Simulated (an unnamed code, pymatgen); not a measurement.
# Diffraction from FeSnCl6 with Ni in place of Fe

Space group R-3 (no. 148), a = 6.3532 Å, c = 16.9996 Å.

```
site  atom       x       y       z
  3a    Sn       0       0       0
  3b    Fe     1/3     2/3     1/6
 18f    Cl  0.3158  0.3434  0.0851
```

A made-up structure: cell and coordinates come from a PBE relaxation of a made-up starting structure.

The pattern is calculated, not measured: kinematic powder X-ray diffraction, neutral independent atoms without anomalous dispersion, Lorentz-polarisation factor of an unpolarised beam without monochromator (pymatgen; no thermal factor). The library's third form-factor coefficient of Sn was corrected from 2.118 to 2.78. In this Laue class inequivalent planes fall at the same angle; a line is named by one strong member, which may differ between radiations.

Radiation: X-rays of λ = 0.7293 Å; lines of intensity 1 or more. Sites are counted in the order of the table. The series: Ni in place of Fe, at the fixed cell. At x = 0.5 the mixed sites hold 0.5 Fe, 0.5 Ni (multiplicity 3), and the other members scale with x.

Line positions don't change along the series; relative intensities do.

| 2θ (°) | hkl | x = 0 | 0.3 | 0.5 |
| --- | --- | --- | --- | --- |
| 7.38 | 003 | 3.4 | 3.1 | 3.0 |
| 7.99 | 101 | 8.5 | 7.8 | 7.3 |
| 9.06 | 012 | 100.0 | 100.0 | 100.0 |
| 12.45 | 104 | 31.4 | 31.6 | 31.7 |
| 13.18 | 110 | 5.1 | 5.3 | 5.4 |
| 14.49 | 015 | 3.6 | 3.3 | 3.2 |
| 15.12 | 113 | 55.5 | 54.2 | 53.4 |
| 15.43 | 021 | 3.5 | 3.3 | 3.2 |
| 16.02 | 202 | 12.7 | 12.8 | 12.9 |
| 18.17 | 024 | 20.8 | 20.8 | 20.8 |
| 18.89 | 107 | 1.9 | 1.8 | 1.7 |
| 19.86 | 116 | 55.2 | 55.1 | 55.0 |

Among lines that reach an intensity of 2 and stay in both lists, at x = 0.5 110 rises most in proportion (5.1 to 5.4) and 101 falls most (8.5 to 7.3). Each list is scaled to its own strongest line, so a change of that line moves all others; ratios of lines are what counts.

The contrast between Fe and Ni is 2 electrons for X-rays and 0.85 fm for neutrons (9.45 and 10.3 fm).

The same ends with neutrons of λ = 1.909 Å (no thermal factor), 2θ from 0° to 50°, the lines of either list (24 at most); a dash means under 1:

```
2θ (°)  hkl  x = 0    0.5
 21.01  101    2.0    2.3
 23.85  012   23.1   24.0
 32.97  104    3.9    4.2
 34.97  110    4.2    3.9
 39.38  006   12.7   12.5
 40.30  113  100.0  100.0
 48.83  024    9.8   10.1
```

Measured cost of this study's runs, whether or not they are used above (FeSnCl6), all on 4 threads of Intel Xeon Platinum 8259CL at 2.50GHz (Skylake/Cascade Lake), shared host:

| program | run | level | atoms | k-mesh | cutoff | runs | wall time |
| --- | --- | --- | --- | --- | --- | --- | --- |
| pymatgen | X-ray powder pattern | – | – | – | – | 4 | 1.9 s each |
| pymatgen | neutron powder pattern | – | – | – | – | 2 | 1.9 s each |
| unnamed code | cell relaxation | PBE, spin-polarised | 8 | 5×5×5 | 420 eV | 1 | 1.8 min |

[Logs are printed without paths, hosts, clocks, repeated set-up lines and the standing remarks that a program may print on its own settings, such as how far it seeks lower states.]

[A formula made up here can match a known compound.]
